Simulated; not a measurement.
**NaF/CaO: short-period superlattices**

Aim: gap, minibands and decay constants of NaF/CaO superlattices of several periods. The crystals are NaF rock salt(001) and CaO rock salt(001), on a common net of side 3.323 Å (+0.0 % and -2.7 % against typed lattice constants near PBE's). Layer spacings come from each crystal relaxed along the normal on that net, and the joins take the mean spacing. The stacks are then relaxed. The first steps treat the bulk crystals alone.

Program: an electronic-structure code. Level of theory: PBE DFT, plane waves, PAW files, in the first sound run; inputs show where later runs differ. Results are calculated unless marked as measured.

Most raw output is cut from this account.

## (1) Set-up

Symmetry: Fm-3m, No. 225, cubic system. Conventional cell: a = 4.700 Å, b = 4.700 Å, c = 4.700 Å, α = 90.00°, β = 90.00°, γ = 90.00°. Nearest to F lie 6 Na at 2.35 Å. Nearest to Na lie 6 F at 2.35 Å. Farther neighbours and most contacts between anions are not listed.

Structure file:

```cif
data_structure
_symmetry_space_group_name_H-M 'P 1'
_symmetry_Int_Tables_number 1
_cell_length_a 3.3230
_cell_length_b 3.3230
_cell_length_c 4.7004
_cell_angle_alpha 90.000
_cell_angle_beta 90.000
_cell_angle_gamma 90.000
_cell_volume 51.90
loop_
_atom_site_label
_atom_site_type_symbol
_atom_site_fract_x
_atom_site_fract_y
_atom_site_fract_z
_atom_site_occupancy
F1 F 0.00000 0.00000 0.00000 1
Na2 Na 0.50000 0.50000 0.00000 1
F3 F 0.50000 0.50000 0.50000 1
Na4 Na 0.00000 0.00000 0.50000 1
```

## (2) Relaxing along the normal, strain -0.0001, crystal NaF rock salt(001)

The crystal is held to the common net and relaxed along the normal.

File input.yaml:

```yaml
crystal:
  lattice:
    - [3.323, 0.0, 0.0]
    - [0.0, 3.323, 0.0]
    - [0.0, 0.0, 4.7003978326]
  atoms:
    - { symbol: F, position: [0.0, 0.0, 0.0] }
    - { symbol: Na, position: [0.5, 0.5, 0.0] }
    - { symbol: F, position: [0.5, 0.5, 0.5] }
    - { symbol: Na, position: [0.0, 0.0, 0.5] }
kpoints:
  mp_grid: { grid: [8, 8, 6] }
scf:
  occupations: { method: fixed }
  max_iter: 120
hamiltonian:
  xc: pbe
output: {}
relax:
  f_tol: 0.01
  max_steps: 40
  cell: { fix: [a, b, angles] }
```

The run is started by

```console
$ dft run input.yaml --threads 4 --pin off --max-ram 10240MiB --backend cpu --events-out ev --progress --plain --runs-dir out
```

Run time: 1.3 s. Hardware: 4 threads of Arm Neoverse V2, shared host; peak memory 0.34 GiB; 4.5 s of CPU time.

Little changed from the start: no atom moved by 0.005 Å and no cell edge by 0.1 %.

Numbers from this step:

* free energy: -4594.8624 eV
* Fermi energy: 0.7141 eV
* pressure: 0.04227 GPa

## (3) The bulk crystal and its band edges, strain -0.0001, crystal NaF rock salt(001)

The band edges of this cell are searched, off the mesh as well.

input.yaml, the sections that differ from step 2:

```yaml
kpoints:
  mp_grid: { grid: [8, 8, 6] }
  band_path: { path: [VBM, CBM], npoints: 24 }
output:
  eigenvalues: true
checkpoint:
  write: NaF.run
  compress: false
  write_wavefunctions: false
# crystal, scf, hamiltonian: as in step 2
# relax: removed
```

Wall time 1.3 s (4 threads); peak memory 0.32 GiB; 4.3 s of CPU time.

This step gave:

```
free energy         : -4594.8627 eV
Fermi energy        : 0.7139 eV
gap on the k-mesh   : 6.092 eV
gap on path         : 6.092 eV, by band count; negative where bands overlap
edge places on path : 0, 0 1/A along the path
```

Levels at VBM (eV): -1.21, -0.38, -0.38, 0.00, 0.00, 0.00, 6.09.

The searched edges give 6.09 eV, as on the mesh.

## (4) Relaxing along the normal, strain -0.027, crystal CaO rock salt(001)

System of this step: CaO. Symmetry: I4/mmm, No. 139, tetragonal system. The conventional cell has a = 3.323 Å, b = 3.323 Å, c = 4.921 Å, α = 90.00°, β = 90.00°, γ = 90.00°. O has 6 Ca at 2.35 to 2.46 Å nearest. Nearest to Ca lie 6 O at 2.35 to 2.46 Å. Farther neighbours and most contacts between anions are not listed.

File input.yaml:

```yaml
crystal:
  lattice:
    - [3.323, 0.0, 0.0]
    - [0.0, 3.323, 0.0]
    - [0.0, 0.0, 4.9213978326]
  atoms:
    - { symbol: O, position: [0.0, 0.0, 0.0] }
    - { symbol: Ca, position: [0.5, 0.5, 0.0] }
    - { symbol: O, position: [0.5, 0.5, 0.5] }
    - { symbol: Ca, position: [0.0, 0.0, 0.5] }
kpoints:
  mp_grid: { grid: [8, 8, 6] }
scf:
  occupations: { method: fixed }
  max_iter: 120
hamiltonian:
  xc: pbe
output: {}
relax:
  f_tol: 0.01
  max_steps: 40
  cell: { fix: [a, b, angles] }
```

Wall time 2.4 s (4 threads); peak memory 0.35 GiB; 8.3 s of CPU time.

Step by step:

```csv
step,energy less that of the first step (eV),largest force component (eV/Å),pressure (GPa),volume (Å³)
1,0.0000,0.0000,4.72,54.34
2,-0.0003,0.0000,4.89,54.26
3,-0.0004,0.0000,4.93,54.24
4*,-0.0001,0.0000,4.92,54.24
```

Relaxation steps marked * repeat the geometry before them on a plane-wave basis chosen anew for their cell, so energy and pressure can jump there.

Forces are held to the 32 operations that the run works with; a distortion that breaks them can't arise in this run.

```csv
"conventional cell, symmetrised",before,after,change
a (Å),3.323,3.323,+0.0 %
b (Å),3.323,3.323,+0.0 %
c (Å),4.921,4.912,-0.2 %
volume (Å³/atom),13.59,13.56,-0.2 %
```

Final coordinates:

```xyz
4
Lattice="3.3230 0.0000 0.0000 0.0000 3.3230 0.0000 0.0000 0.0000 4.9118" Properties=species:S:1:pos:R:3 pbc="T T T"
O     0.0000    0.0000    0.0000
Ca    1.6615    1.6615    0.0000
O     1.6615    1.6615    2.4559
Ca    0.0000    0.0000    2.4559
```

Numbers from this step:

| Item | Value |
| --- | --- |
| free energy | -4775.3796 eV |
| Fermi energy | 7.992 eV |
| pressure | 4.919 GPa |

## (5) The bulk crystal and its band edges, strain -0.027, crystal CaO rock salt(001)

The band edges of the next crystal.

Changes to input.yaml since step 4:

```diff
@@ -4,3 +4,3 @@
     - [0.0, 3.323, 0.0]
-    - [0.0, 0.0, 4.9213978326]
+    - [0.0, 0.0, 4.9118032104]
   atoms:
@@ -12,2 +12,3 @@
   mp_grid: { grid: [8, 8, 6] }
+  band_path: { path: [VBM, CBM], npoints: 24 }
 scf:
@@ -17,6 +18,7 @@
   xc: pbe
-output: {}
-relax:
-  f_tol: 0.01
-  max_steps: 40
-  cell: { fix: [a, b, angles] }
+output:
+  eigenvalues: true
+checkpoint:
+  write: CaO.run
+  compress: false
+  write_wavefunctions: false
```

Run time: 1.6 s. Hardware: 4 threads; peak memory 0.33 GiB; 5.7 s of CPU time.

Numbers from this step:

| Item | Value |
| --- | --- |
| free energy | -4775.3795 eV |
| gap on the k-mesh | 3.577 eV |
| gap on path | 3.577 eV, by band count; negative where bands overlap |
| edge places on path | 0, 1.337 1/A along the path |

The electronic bands at the labelled points (eV, zero at the Fermi level (highest filled level under fixed occupations); v1 is the highest filled band, c1 the lowest empty one):

```csv
point,v4,v3,v2,v1,c1,c2,c3,c4
VBM,-0.33,-0.11,0.00,0.00,3.71,4.81,6.06,6.38
halfway,-1.25,-1.02,-0.43,-0.33,4.72,6.42,6.53,6.56
CBM,-0.49,-0.49,-0.39,-0.39,3.58,3.58,8.15,8.15
```

The searched edges give 3.58 eV, as on the mesh.

## (6) Relaxation, stack NaF 2 / CaO 1, atomic layers of each crystal 2×1

System of this step: NaF (2) / CaO (1). The cell holds 6 atoms: 2 F, 2 Na, 1 O and 1 Ca. Its edges and angles: a = 3.323 Å, b = 3.323 Å, c = 7.532 Å, α = 77.3°, β = 77.3°, γ = 90.0°. Regions: 0: NaF, 4 atoms (2 F and 2 Na); 1: CaO, 2 atoms (1 O and 1 Ca). The structure's axis is c.

The stack is relaxed at a fixed cell, since the spacings at the joins were only estimated. The total length stays as laid.

File input.yaml:

```yaml
crystal:
  lattice:
    - [3.323, 0.0, 0.0]
    - [0.0, 3.323, 0.0]
    - [1.6615, 1.6615, 7.1562994378]
  atoms:
    - { symbol: F, position: [0.0, 0.0, 0.0] }
    - { symbol: Na, position: [0.5, 0.5, 0.0] }
    - { symbol: F, position: [0.3357950966, 0.3357950966, 0.3284098069] }
    - { symbol: Na, position: [-0.1642049034, -0.1642049034, 0.3284098069] }
    - { symbol: O, position: [-0.3321024517, -0.3321024517, 0.6642049034] }
    - { symbol: Ca, position: [0.1678975483, 0.1678975483, 0.6642049034] }
kpoints:
  mp_grid: { grid: [8, 8, 4] }
scf:
  occupations: { method: fixed }
  max_iter: 120
hamiltonian:
  xc: pbe
output:
  eigenvalues: false
  forces: true
relax:
  f_tol: 0.02
  max_steps: 40
```

It took 3.6 s on 4 threads; peak memory 0.44 GiB; 13 s of CPU time.

Relaxation path:

```csv
step,energy less that of the first step (eV),largest force component (eV/Å)
1,0.0000,0.1046
2,-0.0017,0.0167
3,-0.0017,0.0170
```

The atoms that moved most (Å):

```csv
atom,dx,dy,dz,length
F3,0.000,0.000,-0.013,0.013
F1,0.000,0.000,0.013,0.013
Na2,0.000,0.000,-0.008,0.008
Na4,0.000,0.000,0.008,0.008
```

The relaxed structure:

```xyz
6
Lattice="3.3230 0.0000 0.0000 0.0000 3.3230 0.0000 1.6615 1.6615 7.1563" Properties=species:S:1:pos:R:3 pbc="T T T"
F     0.0000    0.0000    0.0129
Na    1.6615    1.6615   -0.0083
F     1.6615    1.6615    2.3373
Na    0.0000    0.0000    2.3585
O     0.0000    0.0000    4.7532
Ca    1.6615    1.6615    4.7532
```

Numbers from this step:

```yaml
free_energy: -6982.3692 eV
fermi_energy: 5.385 eV
```

The largest force component on a free atom ends at 0.017 eV/Å.

## (7) Band edges of the superlattice, atomic layers of each crystal 2×1, k-mesh 8×8×4

The band edges of this cell are searched, off the mesh as well. The next step's energy window follows from its gap.

File input.yaml:

```yaml
crystal:
  lattice:
    - [3.323, 0.0, 0.0]
    - [0.0, 3.323, 0.0]
    - [1.6615, 1.6615, 7.1562994378]
  atoms:
    - { symbol: F, position: [-0.0009001638, -0.0009001638, 0.0018006508] }
    - { symbol: Na, position: [0.5005790138, 0.5005790138, -0.0011577217] }
    - { symbol: F, position: [0.3366952604, 0.3366952604, 0.326609156] }
    - { symbol: Na, position: [-0.1647839172, -0.1647839172, 0.3295675286] }
    - { symbol: O, position: [-0.3321024517, -0.3321024517, 0.6642049034] }
    - { symbol: Ca, position: [0.1678975483, 0.1678975483, 0.6642049034] }
kpoints:
  mp_grid: { grid: [8, 8, 4] }
  band_path: { path: [VBM, CBM], npoints: 24 }
scf:
  occupations: { method: fixed }
  max_iter: 120
hamiltonian:
  xc: pbe
output:
  eigenvalues: true
  write_potential: true
  write_density: true
  volumetric_format: npy
  elf: true
```

Run time: 4.4 s. Hardware: 4 threads; peak memory 0.43 GiB.

Numbers from this step:

* free energy: -6982.3697 eV
* gap on the k-mesh: 3.238 eV
* gap on path: 3.238 eV, by band count; negative where bands overlap
* edge places on path: 0, 0 1/A along the path

Levels at VBM (eV): -4.64, -3.84, -3.75, -3.75, -3.53, -3.53, -0.98, 0.00, 0.00, 3.24, 4.54, 7.18, 7.19, 7.51, 7.51.

ELF in the ca plane at fractional y = 0.168, with atoms of Ca within 0.2 Å of it. It is the smooth field of the valence electrons, not physical close to the nuclei.

Ten even steps from '_' (0.01) to '@' (0.85), each cell a mean:
```
@@%%++..________________..++####--__::##@@
##**--______________________________..==**
::....__________________________________..
________..==++++--..______________________
________--##%%%%##==____--==--..__________
________--##@@@@@@**__--%%@@@@##..____....
==..____::**%%@@@@**__==@@@@@@@@**__::++**
%%**::____::**####++__==@@@@@@@@%%..--%%@@
@@%%++..______::--::__..##@@@@@@##..--%%@@
```
Columns run along c (7.5 Å), rows up along a (3.3 Å). Atoms in or near the plane, at fractional coordinates: Ca at (0.66, 0.17).

Valence density in the ca plane at fractional y = 0.168, with atoms of Ca within 0.2 Å of it. It is the smooth field of the valence electrons, not physical close to the nuclei.

Ten steps, logarithmic in the rise over the least value, from '0' (0.0 e/Å³) to '9' (6.4 e/Å³), each cell a mean:
```
753000000000245531246
432000000000112210124
211001110000011100001
100012332100111100000
000013564211344200000
100014676423677520011
310013676424899852233
531002354324799963356
752000122112589852357
```
Columns run along c (7.5 Å), rows up along a (3.3 Å). Atoms in or near the plane, at fractional coordinates: Ca at (0.66, 0.17).

Electrostatic potential energy in the ca plane at fractional y = 0.168, with atoms of Ca within 0.2 Å of it. With pseudopotentials it is smooth inside the atoms' cores, unlike the true potential.

Ten even steps from '0' (-45 eV) to '9' (9 eV), each cell a mean:
```
699999999999876689997
999999999999999999999
999999999999999999999
999999999999999999999
999999889999878899999
999999657998533689999
999999867997200279999
899999999997300058998
599999999998620268985
```
Columns run along c (7.5 Å; values clipped at the 3rd and 97th percentile), rows up along a (3.3 Å). Atoms in or near the plane, at fractional coordinates: Ca at (0.66, 0.17).

The searched edges give 3.24 eV, as on the mesh.

## (8) Minibands and complex bands along the stacking, atomic layers of each crystal 2×1, k-mesh 8×8×4

This step: PBE DFT, plane waves, PAW files; complex bands by layer matching along the plane's normal.

The whole cell is now the period, so open channels are minibands and Im kz is the decay through the stack.

Changes to input.yaml since step 7:

```diff
@@ -14,3 +14,2 @@
   mp_grid: { grid: [8, 8, 4] }
-  band_path: { path: [VBM, CBM], npoints: 24 }
 scf:
@@ -22,5 +21,6 @@
   eigenvalues: true
-  write_potential: true
-  write_density: true
-  volumetric_format: npy
-  elf: true
+  transmission:
+    leads: [[0, 0]]
+    kpoints: [[0.0, 0.0], [0.5, 0.0]]
+    e_range: [-1.5, 4.74]
+    de: 0.09
```

The job ended after 5.9 s (4 threads; peak memory 0.43 GiB).

This step gave:

```
decay constant at the filling level, zone centre          : 0.3642 Å⁻¹
decay constant at the filling level, slowest listed point : 0.3642 Å⁻¹
```

Lower lead, k parallel (0, 0); values up to 1.5 1/Å, a degenerate pair printed once or twice; energies at which all values exceed this have no row. The Im kz of the slowest decaying states by energy, zero at the highest filled level on the SCF mesh:

```csv
energy (eV),decay 1 (Å⁻¹),decay 2 (Å⁻¹),decay 3 (Å⁻¹),decay 4 (Å⁻¹)
-1.5000,0.392,0.729,1.14,1.14
-1.2300,0.223,0.764,1.19,1.19
-0.9600,0.105,0.789,1.36,1.36
-0.7800,0.258,0.802,1.34,1.34
-0.5100,0.335,0.818,1.25,1.25
-0.2400,0.371,0.831,0.998,0.998
0.0300,0.390,0.655,0.655,0.841
0.2100,0.398,0.847,0.894,0.894
0.4800,0.403,0.854,0.975,1.39
0.7500,0.402,0.859,1.01,1.36
1.0200,0.396,0.863,1.03,1.33
1.2900,0.386,0.866,1.04,1.30
1.4700,0.376,0.868,1.04,1.28
1.7400,0.357,0.869,1.05,1.24
2.0100,0.333,0.869,1.05,1.21
2.2800,0.303,0.868,1.05,1.05
2.4600,0.278,0.867,1.04,1.14
2.7300,0.230,0.865,1.04,1.10
3.0000,0.162,0.861,1.03,1.06
3.2700,0.857,1.01,1.03,1.03
3.5400,0.853,0.951,1.02,1.41
3.7200,0.849,0.907,1.01,1.39
3.9900,0.827,0.843,1.00,1.38
4.2600,0.707,0.836,0.988,1.36
4.5300,0.0456,0.0477,0.828,0.974
```

Lower lead, k parallel (0.5, 0); values up to 1.5 1/Å, a degenerate pair printed once or twice; energies at which all values exceed this have no row. The Im kz of the slowest decaying states by energy, zero at the highest filled level on the SCF mesh:

```csv
energy (eV),decay 1 (Å⁻¹),decay 2 (Å⁻¹),decay 3 (Å⁻¹),decay 4 (Å⁻¹)
-1.5000,0.817,1.02,1.28,-
-1.2300,0.795,1.00,1.22,-
-0.9600,0.876,0.876,1.21,-
-0.7800,0.871,0.966,0.966,1.28
-0.5100,0.858,1.03,1.03,1.33
-0.2400,0.861,1.05,1.36,-
0.0300,0.867,1.06,1.38,-
0.2100,0.871,1.07,1.40,-
0.4800,0.877,0.877,1.07,1.41
0.7500,0.883,1.06,1.42,-
1.0200,0.888,0.888,1.05,1.43
1.2900,0.892,1.04,1.04,1.44
1.4700,0.895,0.895,1.03,1.45
1.7400,0.900,1.02,1.46,-
2.0100,0.906,0.906,0.998,1.47
2.2800,0.917,0.972,1.47,-
2.4600,0.938,1.48,-,-
2.7300,0.929,1.48,-,-
3.0000,0.918,1.49,-,-
3.2700,0.906,-,-,-
3.5400,0.893,-,-,-
3.7200,0.884,0.884,-,-
3.9900,0.869,0.869,-,-
4.2600,0.852,0.852,-,-
4.5300,0.834,0.834,-,-
```

At the listed wavevectors the last open channel is at -1.05 eV and the next at +3.27 eV on the grid, wider than the gap, since narrow bands can fall between grid energies. At +1.65 eV, the grid energy nearest the filling level (the middle of the gap on the SCF mesh), the slowest state at the listed wavevectors decays with κ = 0.364 Å⁻¹, its amplitude falling by e over 2.7 Å.

## (9) Relaxing the interfaces, stack NaF 1 / CaO 3, atomic layers of each crystal 1×3

This step: PBE DFT, plane waves, PAW files.

System of this step: NaF (1) / CaO (3). The cell holds 8 atoms: 1 F, 1 Na, 3 O and 3 Ca. Its edges and angles: a = 3.323 Å, b = 3.323 Å, c = 9.718 Å, α = 90.0°, β = 90.0°, γ = 90.0°. Regions: 0: NaF, 2 atoms (1 F and 1 Na); 1: CaO, 6 atoms (3 O and 3 Ca). The structure's axis is c.

File input.yaml:

```yaml
crystal:
  lattice:
    - [3.323, 0.0, 0.0]
    - [0.0, 3.323, 0.0]
    - [0.0, 0.0, 9.7179037319]
  atoms:
    - { symbol: F, position: [0.0, 0.0, 0.0] }
    - { symbol: Na, position: [0.5, 0.5, 0.0] }
    - { symbol: O, position: [0.5, 0.5, 0.247280723] }
    - { symbol: Ca, position: [0.0, 0.0, 0.247280723] }
    - { symbol: O, position: [0.0, 0.0, 0.5] }
    - { symbol: Ca, position: [0.5, 0.5, 0.5] }
    - { symbol: O, position: [0.5, 0.5, 0.752719277] }
    - { symbol: Ca, position: [0.0, 0.0, 0.752719277] }
kpoints:
  mp_grid: { grid: [8, 8, 4] }
scf:
  occupations: { method: fixed }
  max_iter: 120
hamiltonian:
  xc: pbe
output:
  eigenvalues: false
  forces: true
relax:
  f_tol: 0.02
  max_steps: 40
```

Elapsed: 6.4 s, on 4 threads; peak memory 0.49 GiB; 24 s of CPU time.

Step by step:

```csv
step,energy less that of the first step (eV),largest force component (eV/Å)
1,0.0000,0.1525
2,-0.0070,0.0856
3,-0.0075,0.0805
4,-0.0082,0.0021
5,-0.0082,0.0022
```

Forces are held to the 16 operations that the run works with; a distortion that breaks them can't arise in this run.

The atoms that moved most (Å):

```csv
atom,dx,dy,dz,length
O7,0.000,0.000,-0.033,0.033
O3,0.000,0.000,0.033,0.033
Ca8,0.000,0.000,-0.030,0.030
Ca4,0.000,0.000,0.030,0.030
```

Numbers from this step:

| Item | Value |
| --- | --- |
| free energy | -9460.3348 eV |
| Fermi energy | 7.021 eV |

The largest force component on a free atom ends at 0.0022 eV/Å.

## (10) Band edges of the superlattice, atomic layers of each crystal 1×3, k-mesh 8×8×4

Another period, with its own band edges.

File input.yaml:

```yaml
crystal:
  lattice:
    - [3.323, 0.0, 0.0]
    - [0.0, 3.323, 0.0]
    - [0.0, 0.0, 9.7179037319]
  atoms:
    - { symbol: F, position: [0.0, 0.0, 0.0] }
    - { symbol: Na, position: [0.5, 0.5, 0.0] }
    - { symbol: O, position: [0.5, 0.5, 0.2506895013] }
    - { symbol: Ca, position: [0.0, 0.0, 0.2504173844] }
    - { symbol: O, position: [0.0, 0.0, 0.5] }
    - { symbol: Ca, position: [0.5, 0.5, 0.5] }
    - { symbol: O, position: [0.5, 0.5, 0.7493104987] }
    - { symbol: Ca, position: [0.0, 0.0, 0.7495826156] }
kpoints:
  mp_grid: { grid: [8, 8, 4] }
  band_path: { path: [VBM, CBM], npoints: 24 }
scf:
  occupations: { method: fixed }
  max_iter: 120
hamiltonian:
  xc: pbe
output:
  eigenvalues: true
  write_potential: true
  write_density: true
  volumetric_format: npy
```

Elapsed: 5.9 s, on 4 threads; peak memory 0.46 GiB; 22 s of CPU time.

This step gave:

- free energy: -9460.3351 eV
- gap on the k-mesh: 3.912 eV
- gap on path: 3.912 eV, by band count; negative where bands overlap

Levels at VBM (eV): -4.40, -3.73, -3.73, -1.57, -1.51, -0.46, -0.31, -0.31, -0.12, -0.12, 0.00, 0.00, 3.91, 4.00, 4.67, 5.59, 6.66, 6.74, 6.74, 6.81.

The searched edges give 3.91 eV, as on the mesh.

Between step 7 and this run (8 atoms and atomic layers of each crystal 1×3) the value for the gap on path moves from 3.24 eV to 3.91 eV.

(Part 1 of 2 ends here.)

[Logs are printed without paths, hosts, clocks, repeated set-up lines and the standing remarks that a program may print on its own settings, such as how far it seeks lower states.]

[Hosts, paths, dates, database ids (printed as entryN), source tags and the programs' standing remarks are cut or masked in the printed files.]
